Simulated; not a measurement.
**What CsSnI3 (model cell, started as cubic perovskite with Sn in the octahedra) distorts into**

Which phase does CsSnI3 (model cell, started as cubic perovskite with Sn in the octahedra) fall into along its unstable mode, and how much energy does it gain?

Main program and level: unnamed code; DFT PBEsol, scalar-relativistic, plane waves, PAW; PAW set soft_1.

The structure was built from a prototype and need not be the compound's stable phase.

In doubt: the program warns that the response may not be converged on this k-mesh (step 2), which bears on dielectric and field responses.

**1. The starting structure**

Symmetry: Pm-3m, No. 221, cubic system. Conventional cell: a = 6.136 Å, b = 6.136 Å, c = 6.136 Å, α = 90.00°, β = 90.00°, γ = 90.00°. Nearest to Cs lie 12 I at 4.34 Å. Nearest to Sn lie 6 I at 3.07 Å. I has 2 Sn at 3.07 Å and 4 Cs at 4.34 Å nearest. Farther neighbours and most contacts between anions are not listed.

**2. Response at finite wavevector**

The cell comes from relaxations at this level that are not shown. Stability and thermal properties need the whole zone. Linear response on a 2×2×2 q mesh gives force constants as far as a supercell of that size would.

input.yaml reads:

```yaml
crystal:
  lattice:
    - [6.1355631287, 0.0, 0.0]
    - [0.0, 6.1355631287, 0.0]
    - [0.0, 0.0, 6.1355631287]
  atoms:
    - { symbol: Cs, position: [0.0, 0.0, 0.0] }
    - { symbol: Sn, position: [0.5, 0.5, 0.5] }
    - { symbol: I, position: [0.5, 0.5, 0.0] }
    - { symbol: I, position: [0.5, 0.0, 0.5] }
    - { symbol: I, position: [0.0, 0.5, 0.5] }
kpoints:
  mp_grid: { grid: [6, 6, 6] }
hamiltonian:
  xc: pbesol
  pseudopotentials: { kind: paw, paw: { folder: soft_1 }, xc_functional: pbe }
scf:
  occupations: { method: gaussian, width: 0.01 }
output:
  eigenvalues: true
phonons:
  method: dfpt
  qmesh: [2, 2, 2]
  temperatures: { t_max: 1000, t_step: 50 }
  qpath:
    path:
      - [[0.0, 0.0, 0.0], [0.0, 0.5, 0.0], [0.5, 0.5, 0.0], [0.0, 0.0, 0.0], [0.5, 0.5, 0.5], [0.0, 0.5, 0.0]]
      - [[0.5, 0.5, 0.5], [0.5, 0.5, 0.0]]
    npoints: 10
```

Launch:

```
> dft run input.yaml --threads 8 --pin off --max-ram 16384MiB --backend cpu --events-out ev --progress --plain --runs-dir out
```

Numbers of over 12 decimals in the logs are rounded to 6 here.

Log:

```text
Engine: dft, aarch64-unknown-linux-gnu
Pseudopotentials: kind: paw
Pseudopotential: Cs, paw, valence charge 9, recommended cutoff 420 eV (normal), soft_1/Cs.paw
Pseudopotential: Sn, paw, valence charge 14, recommended cutoff 420 eV (normal), soft_1/Sn.paw
Pseudopotential: I, paw, valence charge 17, recommended cutoff 420 eV (normal), soft_1/I.paw
Functional definition: PBEsol
  exchange = pbesol_x
  correlation = pbesol_c
Crystal: 5 atoms, lattice volume = 230.974 Å³
Basis set: ecut = 420 eV, 4553 PW (Γ), exchange–correlation on 90×90×90 points (8 copies of the dense FFT grid, shifted against one another)
Bands: 45, of which v1, the nominal top of the filled ones, is band 37 counted from 1 (36 counted from 0)
Symmetry: 48 space group operations
k-points: 20 of 216
Non-local potential: Cs, projectors of the file, l = 0: 3, l = 1: 2, l = 2: 2, l = 3: 2
Non-local potential: Sn, projectors of the file, l = 0: 2, l = 1: 2, l = 2: 2, l = 3: 1
Non-local potential: I, projectors of the file, l = 0: 2, l = 1: 2, l = 2: 2, l = 3: 1
PAW form: soft (Blöchl's): semilocal exchange-correlation on the pseudo side does not see the compensation charge
PAW frozen core: Cs, regenerated for the run's functional, and the local potential with it (the file was generated under x = pbe(κ = 0.804, μ = 0.219515), c = pbe(β = 0.066725))
PAW frozen core: Sn, regenerated for the run's functional, and the local potential with it (the file was generated under x = pbe(κ = 0.804, μ = 0.219515), c = pbe(β = 0.066725))
PAW frozen core: I, regenerated for the run's functional, and the local potential with it (the file was generated under x = pbe(κ = 0.804, μ = 0.219515), c = pbe(β = 0.066725))
PAW one-centre angular grid: Cs, 194 points (default); XC on 64 Gauss nodes
PAW one-centre angular grid: Sn, 590 points (default); XC on 64 Gauss nodes
PAW one-centre angular grid: I, 590 points (default); XC on 64 Gauss nodes
Initial density: superposition of atomic densities (chi_scale 0.1, normalization cell, long waves kept (reshape's long-wave potential 0.00 eV rms))
Initial wavefunctions: pseudopotential atomic-orbital guess
Functional: x = pbesol(κ = 0.804, μ = 0.123457), c = pbesol(β = 0.046)
SCF iter   1: F=—  HF=-33839.051086 eV  |F-HF|=—  |Δ(HF+E_count)|=         —  Δρ=2.54e-2  dr2=3.37e0  ethr=3.10e-3  ⟨swp⟩=9.2  Hψ=4092  notcnv=0
preconditioner: auto → LDOS  [insulator: Δε(μ)=0.435 eV  Ē_g=9.291 eV  σ=0.010 eV  W_gap=0.66  n_scr=32 (ndim 8)  ℏωp=13.8 eV  f_vac=0.062  D(μ)=1.43/eV (n_scr^D=6)  ε∞_Penn≈3.2  β→1.0]
SCF iter   2: F=—  HF=-33838.604918 eV  |F-HF|=—  |Δ(HF+E_count)|=   4.46e-1  Δρ=2.18e-2  dr2=2.30e0  ethr=3.10e-3  ⟨swp⟩=5.5  Hψ=2221  notcnv=0  defer=43
preconditioner: auto → Resta (q_TF=auto, 2.257 Å⁻¹)  ε∞=2.9  [insulator: Δε(μ)=0.345 eV  Ē_g=9.984 eV  σ=0.010 eV  W_gap=1.00  n_scr=32 (ndim 8)  ℏωp=13.8 eV  f_vac=0.070  D(μ)=0.00/eV (n_scr^D=0)  ε∞_Penn≈2.9  β→0.5]
SCF iter   3: F=—  HF=-33837.566065 eV  |F-HF|=—  |Δ(HF+E_count)|=    1.04e0  Δρ=3.19e-3  dr2=3.09e-2  ethr=3.10e-3  ⟨swp⟩=4.0  Hψ=1818  notcnv=0  defer=41
SCF iter   4: F=—  HF=-33837.566269 eV  |F-HF|=—  |Δ(HF+E_count)|=   2.04e-4  Δρ=1.56e-3  dr2=3.65e-3  ethr=4.17e-5  ⟨swp⟩=3.3  Hψ=2008  notcnv=0  defer=41
SCF iter   5: F=—  HF=-33837.562844 eV  |F-HF|=—  |Δ(HF+E_count)|=   3.42e-3  Δρ=6.57e-4  dr2=9.69e-4  ethr=4.93e-6  ⟨swp⟩=2.4  Hψ=1928  notcnv=0  defer=41
SCF iter   6: F=—  HF=-33837.562847 eV  |F-HF|=—  |Δ(HF+E_count)|=   2.20e-6  Δρ=1.21e-4  dr2=4.95e-5  ethr=1.31e-6  ⟨swp⟩=3.1  Hψ=1789  notcnv=0  defer=41
SCF iter   7: F=—  HF=-33837.562943 eV  |F-HF|=—  |Δ(HF+E_count)|=   9.63e-5  Δρ=6.35e-5  dr2=1.29e-5  ethr=6.69e-8  ⟨swp⟩=2.0  Hψ=1696  notcnv=0  defer=41
SCF iter   8: F=—  HF=-33837.562937 eV  |F-HF|=—  |Δ(HF+E_count)|=   6.09e-6  Δρ=2.44e-5  dr2=1.77e-6  ethr=1.74e-8  ⟨swp⟩=2.0  Hψ=1279  notcnv=0  defer=41
SCF iter   9: F=—  HF=-33837.562908 eV  |F-HF|=—  |Δ(HF+E_count)|=   2.84e-5  Δρ=5.54e-6  dr2=9.24e-8  ethr=2.40e-9  ⟨swp⟩=2.0  Hψ=1576  notcnv=0  defer=41
SCF iter  10: F=—  HF=-33837.562908 eV  |F-HF|=—  |Δ(HF+E_count)|=   5.52e-9  Δρ=8.87e-7  dr2=2.59e-9  ethr=1.25e-10  ⟨swp⟩=2.0  Hψ=1599  notcnv=0  defer=41
[...]
SCF 1 converged in 12 iterations: F = -33837.562908 eV  dr2 = 1.43e-12
  greatest PAW one-centre occupation: 0.999 electrons in one spin orbital (limit 2), on the I atom at site 2 (counted from 0), in its partial waves of l = 2
Initial density: read from a saved state, or passed on in memory by an earlier SCF of this step, an earlier step, the calling program or the single point that the run made first
[...]
eigensolver tolerance schedule: the retry pair's looser diagonalisation over-reported the residual by 113221.12 of it (diagonalisation noise at an unbounded share of the residual, at the tolerance the schedule requests for it); recorded, not acted on — ethr = c·dr2/N_el stays at c = 1.0e-1
preconditioner: auto → Resta (q_TF=auto, 2.257 Å⁻¹)  ε∞=3.0  [insulator: Δε(μ)=0.110 eV  Ē_g=9.714 eV  σ=0.010 eV  W_gap=1.00  n_scr=32 (ndim 8)  ℏωp=13.8 eV  f_vac=0.117  D(μ)=0.00/eV (n_scr^D=0)  ε∞_Penn≈3.0]
[...]
SCF 2 converged in 8 iterations: F = -33837.562908 eV  dr2 = 2.35e-12
k-points: 40 of 216 (irreducible under 8 space group operations, time reversal used)
[...]
SCF iter   1: F=—  HF=-33837.562943 eV  |F-HF|=—  |Δ(HF+E_count)|=         —  Δρ=1.23e-6  dr2=2.65e-9  ethr=5.06e-7  ⟨swp⟩=3.6  Hψ=10715  notcnv=0  defer=238
eigensolver tolerance schedule: the retry pair's looser diagonalisation over-reported the residual by 141054.07 of it (diagonalisation noise at an unbounded share of the residual, at the tolerance the schedule requests for it); recorded, not acted on — ethr = c·dr2/N_el stays at c = 1.0e-1
preconditioner: auto → Resta (q_TF=auto, 2.257 Å⁻¹)  ε∞=3.0  [insulator: Δε(μ)=0.110 eV  Ē_g=9.735 eV  n_scr=32 (ndim 8)  ℏωp=13.8 eV  f_vac=0.117  ε∞_Penn≈3.0]
SCF iter   2: F=—  HF=-33837.562908 eV  |F-HF|=—  |Δ(HF+E_count)|=   3.43e-5  Δρ=7.22e-7  dr2=9.00e-10  ethr=3.59e-12  ⟨swp⟩=4.5  Hψ=5585  notcnv=0  defer=237
SCF iter   3: F=—  HF=-33837.562908 eV  |F-HF|=—  |Δ(HF+E_count)|=  2.98e-10  Δρ=4.63e-7  dr2=3.75e-10  ethr=1.22e-12  ⟨swp⟩=2.0  Hψ=1903  notcnv=0  defer=237
SCF iter   4: F=—  HF=-33837.562908 eV  |F-HF|=—  |Δ(HF+E_count)|=  1.16e-10  Δρ=3.09e-7  dr2=1.68e-10  ethr=1.00e-12  ⟨swp⟩=1.0  Hψ=1703  notcnv=0  defer=237
SCF iter   5: F=—  HF=-33837.562908 eV  |F-HF|=—  |Δ(HF+E_count)|=  2.91e-11  Δρ=2.45e-7  dr2=1.02e-10  ethr=1.00e-12  ⟨swp⟩=13.8  Hψ=7753  notcnv=0
[...]
NSCF: frozen V_eff on 64 k-points
DFPT response loops at q = (0, 0, 0) (fractional): preconditioner auto → Resta (q_TF=auto, 2.257 Å⁻¹)  ε∞=23.3 (no band partly filled); β = 1.00, the filter's whole step (`scf.mixing.beta` (0.50) is not read by the response loops at its default; to damp them type it under 1.00, their step now; it binds the ground state too); Broyden in place of MSR1
NSCF: frozen V_eff on 128 k-points
DFPT response loops at q = (0, 0, -0.5) (fractional): mixed as the last ones told, above
NSCF: frozen V_eff on 128 k-points
DFPT response loops at q = (0, -0.5, -0.5) (fractional): mixed as the last ones told, above
NSCF: frozen V_eff on 128 k-points
DFPT response loops at q = (-0.5, -0.5, -0.5) (fractional): mixed as the last ones told, above
SCF converged after 12 iterations
Free energy (F): -33837.562908 eV
Harris-Foulkes:  -33837.562908 eV  (|F-HF|=1.46e-11)
Internal energy: -33837.562908 eV  (E = F + TS)
E sigma→0 (E₀):  -33837.562908 eV
Fermi energy:    5.814734 eV
--- Per-component energies (eV) ---
  E_band       = -1403.567203
  E_kinetic    = 788.507307
  E_local      = -9400.455452  (includes V_loc(G=0)·N_el)
  E_nonlocal   = 524.438899
  E_hartree    = 4275.306639
  E_xc         = -624.301014
  E_vxc        = -550.196247  (∫ρ·V_xc dr)
  E_paw        = -23383.121445  (= ΣΔE_a)
  E_vpaw       = -1316.467833  (= ΣTr[D̂ρ^β])
  E_aug_tail   = -0.007149  (compensation charges beyond the density's cutoff)
  E_ewald      = -6019.596105
  E_core_change = 1.665411  (= ΣΔE_core)
  E_smearing   = -0.000000  (= −TS)
  E_closure    = 0.000000  (closes the sum)
  Σ components = -33837.562908   (vs F -33837.562908, Δ=0.00e0)
--- Band table (eV; the first three rows and the last of 20) ---
  k-point 0: bands = [... 33 lower, 3.1875, 3.3688, 3.3688, 3.3688, 7.6508, 8.5552, 8.5552, 8.8850, ... 4 higher]
  k-point 1: bands = [... 33 lower, 3.1388, 3.3207, 3.3207, 3.3405, 7.9499, 8.7194, 8.8036, 8.9804, ... 4 higher]
  k-point 2: bands = [... 33 lower, 3.0468, 3.2541, 3.2541, 3.5536, 7.6924, 8.6906, 9.1555, 9.2639, ... 4 higher]
  k-point 19: bands = [... 33 lower, 3.8367, 3.8367, 3.8367, 5.7602, 5.8703, 5.8703, 5.8703, 8.4637, ... 4 higher]
--- Phonons (Γ-DFPT): 4 representative perturbations + reference (Σ response iterations 13) ---
  ASR residual: 1.308e-4 → 0.000e0 eV/Å²; symmetrization residual: 3.041e-5 eV/Å²
  ASR residual per site (eV/Å²): 1.31e-4 5.37e-5 4.82e-5 4.82e-5 4.82e-5
  Γ frequencies (cm⁻¹): -8.49 -8.49 -8.49 0.00 0.00 0.00 18.99 18.99 18.99 23.16 23.16 23.16 66.28 66.28 66.28
  Unit cell's response to a homogeneous field: 3 representative field directions (Σ response iterations 21)
  ε∞ (high-frequency dielectric tensor):
       11.848346    -0.000000     0.000000
       -0.000000    11.848346     0.000000
        0.000000     0.000000    11.848346
  ε⁰ (static dielectric tensor): not given — the deck does not say what the cell's rigid motions are, and on a molecule in a box or a wire the rigid rotations would enter the sum over the modes at Γ. For a crystal or a slab, whose only rigid motions are the translations, set phonons.rigid_motions: translations.
  Born effective charges Z* (e; rows j = field, columns β = displacement):
    site 0:
         1.37454   -0.00000    0.00000
        -0.00000    1.37454    0.00000
        -0.00000    0.00000    1.37454
    site 1:
         5.95576    0.00000    0.00000
         0.00000    5.95576    0.00000
         0.00000    0.00000    5.95576
    site 2:
        -0.65578   -0.00000   -0.00000
         0.00000   -0.65578   -0.00000
         0.00000    0.00000   -6.01874
    site 3:
        -0.65578   -0.00000   -0.00000
        -0.00000   -6.01874    0.00000
         0.00000    0.00000   -0.65578
    site 4:
        -6.01874   -0.00000    0.00000
        -0.00000   -0.65578    0.00000
         0.00000    0.00000   -0.65578
  Z* charge neutrality: 4.682e-3 e pre-enforcement
  solved inside a basis spanned on the 6×6×6 k-mesh, on 10×10×10 k-points transformed towards the longest dipole, which do not settle them: ε∞ is read to err by 1.7e-1, Z* by 2.7e-1 e; Z* is corrected for what the basis lacks
  optical modes at Γ without the LO–TO term, one row a degenerate level:
      ω (cm⁻¹)  modes    IR ((D/Å)²/amu)
         -8.49      3             2.3214
         18.99      3             0.0000
         23.16      3             0.5865
         66.28      3            38.9829
  optical modes at Γ + LO–TO along q̂ = [1.0000, 0.0000, 0.0000]:
      ω (cm⁻¹)  modes    IR ((D/Å)²/amu)
         -8.49      2             1.5476
          9.55      1             0.0535
         18.99      3             0.0000
         23.16      2             0.3910
         24.33      1             0.0247
         66.28      2            25.9886
        122.71      1            13.8854
  optical modes at Γ + LO–TO along q̂ = [0.0000, 1.0000, 0.0000]:
      ω (cm⁻¹)  modes    IR ((D/Å)²/amu)
         -8.49      2             1.5476
          9.55      1             0.0535
         18.99      3             0.0000
         23.16      2             0.3910
         24.33      1             0.0247
         66.28      2            25.9886
        122.71      1            13.8854
  optical modes at Γ + LO–TO along q̂ = [0.0000, 0.0000, 1.0000]:
      ω (cm⁻¹)  modes    IR ((D/Å)²/amu)
         -8.49      2             1.5476
          9.55      1             0.0535
         18.99      3             0.0000
         23.16      2             0.3910
         24.33      1             0.0247
         66.28      2            25.9886
        122.71      1            13.8854
--- Phonons (arbitrary-q DFPT): 4 irreducible q on the 2×2×2 mesh ---
  q = [0.0000, 0.0000, 0.0000] (star 1, of the zone-centre solve; hermiticity 4.84e-5, symmetrization 1.21e-10): -8.49 -8.49 -8.49 -0.00 -0.00 0.00 18.99 18.99 18.99 23.16 23.16 23.16 66.28 66.28 66.28
  q = [0.0000, 0.0000, -0.5000] (star 3, 9 solved perturbations in 504 linear systems a pass and spin channel, the states on 64 of 216 k-point pairs; hermiticity 1.41e-5, symmetrization 6.12e-12): 8.09 8.09 14.19 14.19 27.03 27.08 27.08 31.98 33.37 34.41 34.41 70.76 70.76 110.14 115.97
  q = [0.0000, -0.5000, -0.5000] (star 3, 9 solved perturbations in 504 linear systems a pass and spin channel, the states on 64 of 216 k-point pairs; hermiticity 6.35e-6, symmetrization 2.49e-12): -20.45 10.84 11.70 11.70 27.00 27.00 30.82 30.82 34.93 44.99 72.63 108.58 112.42 112.42 118.52
  q = [-0.5000, -0.5000, -0.5000] (star 1, 4 solved perturbations in 184 linear systems a pass and spin channel, the states on 64 of 216 k-point pairs; hermiticity 1.52e-5, symmetrization 1.27e-11): -20.45 -20.45 -20.45 9.96 9.96 9.96 43.40 43.40 43.40 108.20 108.20 115.04 115.04 115.04 120.85
  sum rule: each row above includes the acoustic sum rule's correction from the zone centre's row sums; it moved no ω² by more than (0.52 cm⁻¹)²
  mesh force constants: q→R imaginary residual 4.88e-18; ASR residual 1.308e-4 → 0.000e0 eV/Å²; symmetrization residual 5.773e-15 eV/Å²
  interpolated dispersion: 63 rows × 15 modes
  density of states and harmonic sums: on the 10×10×10 q-mesh, interpolated from the force constants of a 2×2×2 supercell (with the dipole–dipole term)
  largest difference from the sums on the solved wave vectors: F 2.14e-1 eV, S 2.74e-4 and C_V 6.00e-5 eV/K
  zero-point energy: 0.042936 eV/cell   skipped modes (ω ≤ 0): 60, of them read as no rigid motion or as one in doubt: 57 (8.010e-1 modes/cell left out, lowest -20.45 cm⁻¹)   left out of the sums: 5.36e-2 of the cell's modes: C_V's classical limit lies that fraction below 3 k_B per atom; for a crystal, a wire or a layer, F and S can be off by more, and a phonons.interpolated_qmesh denser along its periods is the remedy for the sampling
```

Elapsed: 3.9 min, on 8 threads of Arm Neoverse V2, shared host; peak memory 2.4 GiB.

Numbers from this step:

* gap on the k-mesh: 0.1101 eV
* volume per atom: 46.19 Å³
* sum-rule residual before enforcement: 1.31e-4 eV/Å²
* lowest frequency on the path: -20.45 cm⁻¹
* point group: m-3m
* highest frequency on the path or at a solved wavevector: 124.3 cm⁻¹
* highest optical mode at the zone centre (no LO-TO term): 66.28 cm⁻¹
* lowest optical zone-centre mode: -8.49 cm⁻¹
* lowest mode on the q mesh (acoustic modes at Γ apart): -20.45 cm⁻¹

Frequencies (cm⁻¹) solved at each irreducible wavevector; negative means imaginary. Frequencies by wavevector, by row:

```csv
q in reciprocal lattice units,star,mode 1,mode 2,mode 3,mode 4,mode 13,mode 14,mode 15
0 0 0,1,-8.5,-8.5,-8.5,0,66.3,66.3,66.3
0 0 -0.5,3,8.1,8.1,14.2,14.2,70.8,110.1,116
0 -0.5 -0.5,3,-20.4,10.8,11.7,11.7,112.4,112.4,118.5
-0.5 -0.5 -0.5,1,-20.4,-20.4,-20.4,10,115,115,120.8
```

Interpolated from a 2×2×2 q mesh, with the LO-TO term (at Γ the limit along the path; where Γ stands inside the path, tables give the limit on arrival). Phonon branches along the path, in cm⁻¹:

```csv
point,branch 1,branch 2,branch 3,branch 4,branch 12,branch 13,branch 14,branch 15
Γ,-8,-8,0,0,24,66,66,123
halfway,4,4,11,11,68,68,71,124
X,8,8,14,14,71,71,110,116
halfway,-8,10,10,19,79,95,111,118
M,-20,11,12,12,109,112,112,118
halfway,7,8,14,17,73,77,88,122
Γ,-8,-8,0,0,24,66,66,123
halfway,8,8,9,14,79,90,90,120
R,-20,-20,-20,10,115,115,115,121
halfway,-10,-6,10,12,92,98,112,119
X,8,8,14,14,71,71,110,116
jump to R,-20,-20,-20,10,115,115,115,121
halfway,-20,-9,-9,10,108,114,114,120
M,-20,11,12,12,109,112,112,118
```

Symmetry leaves 4 wavevectors to solve. The lowest mode among them, the acoustic zeros apart, lies at q = (0, -0.5, -0.5) and is imaginary, 20.4i cm⁻¹, so the energy falls along it.

**3. The mode frozen in, largest atomic shift 0 Å**

The mode followed lies at q = (0, -0.5, -0.5) with frequency 20.5i cm⁻¹, the softest among the wavevectors solved. At small amplitude the distorted cell has space group no. 127 by a symmetry search on the positions. The undistorted cell that holds it gives the zero of energy on the same k mesh.

System of this step: CsSnI3 (model cell, started as cubic perovskite with Sn in the octahedra). Symmetry: Pm-3m, No. 221, cubic system. The conventional cell has a = 6.136 Å, b = 6.136 Å, c = 6.136 Å, α = 90.00°, β = 90.00°, γ = 90.00°. Nearest to Cs lie 12 I at 4.34 Å. Nearest to Sn lie 6 I at 3.07 Å. Nearest to I lie 2 Sn at 3.07 Å and 4 Cs at 4.34 Å. Nearest to I lie 2 Sn at 3.07 Å and 4 Cs at 4.34 Å. Farther neighbours and most contacts between anions are not listed.

input.yaml reads:

```yaml
crystal:
  lattice:
    - [-6.1355631287, 0.0, 0.0]
    - [0.0, -6.1355631287, -6.1355631287]
    - [0.0, -6.1355631287, 6.1355631287]
  atoms:
    - { symbol: Cs, position: [0.0, 0.5, 0.5] }
    - { symbol: Cs, position: [0.0, 1.0, 1.0] }
    - { symbol: Sn, position: [0.5, 0.0, 0.5] }
    - { symbol: Sn, position: [0.5, 0.5, 0.0] }
    - { symbol: I, position: [0.5, 0.75, 0.75] }
    - { symbol: I, position: [0.5, 0.25, 0.25] }
    - { symbol: I, position: [0.5, 0.75, 0.25] }
    - { symbol: I, position: [0.5, 0.25, 0.75] }
    - { symbol: I, position: [1.0, 0.0, 0.5] }
    - { symbol: I, position: [1.0, 0.5, 0.0] }
kpoints:
  mp_grid: { grid: [6, 4, 4] }
hamiltonian:
  xc: pbesol
  pseudopotentials: { kind: paw, paw: { folder: soft_1 }, xc_functional: pbe }
scf:
  occupations: { method: gaussian, width: 0.01 }
output:
  forces: true
  stress: true
  eigenvalues: true
```

Log:

```text
[...]
Crystal: 10 atoms, lattice volume = 461.948 Å³
Basis set: ecut = 420 eV, 9053 PW (Γ), exchange–correlation on 90×120×120 points (8 copies of the dense FFT grid, shifted against one another)
Bands: 89, of which v1, the nominal top of the filled ones, is band 74 counted from 1 (73 counted from 0)
Symmetry: 32 space group operations
[...]
k-points: 24 of 96
[...]
k-point 0: bands = [... 70 lower, 3.3680, 3.3680, 3.8168, 4.9142, 6.3562, 6.3562, 7.6503, 8.5545, ... 8 higher]
  k-point 1: bands = [... 70 lower, 3.3019, 3.3856, 3.6880, 4.2113, 6.9919, 7.1981, 7.9759, 8.7561, ... 8 higher]
  k-point 2: bands = [... 70 lower, 3.4585, 3.4585, 3.4982, 3.4982, 8.3170, 8.3170, 8.4815, 8.4815, ... 8 higher]
  k-point 23: bands = [... 70 lower, 3.8183, 3.8183, 4.9154, 4.9154, 6.3560, 6.3560, 6.3561, 6.3561, ... 8 higher]
[key lines of the parts left out:]
SCF converged after 10 iterations
Free energy (F): -67675.139766 eV
Fermi energy:    5.815909 eV
P = ⅓ Tr σ = -0.0137 GPa (-0.137 kbar)
```

The job ended after 7.8 s (8 threads; peak memory 2.1 GiB).

This step gave:

```
pressure                         : -0.01366 GPa
gap on the k-mesh                : 0.1113 eV
energy from the undistorted cell : 0 meV/atom
```

The run ends at a pressure of -0.01 GPa.

[end of part 1 of 3]

[Logs are printed without paths, hosts, clocks, repeated set-up lines and the standing remarks that a program may print on its own settings, such as how far it seeks lower states.]

[Hosts, paths, dates, database ids (printed as entryN), source tags and the programs' standing remarks are cut or masked in the printed files.]
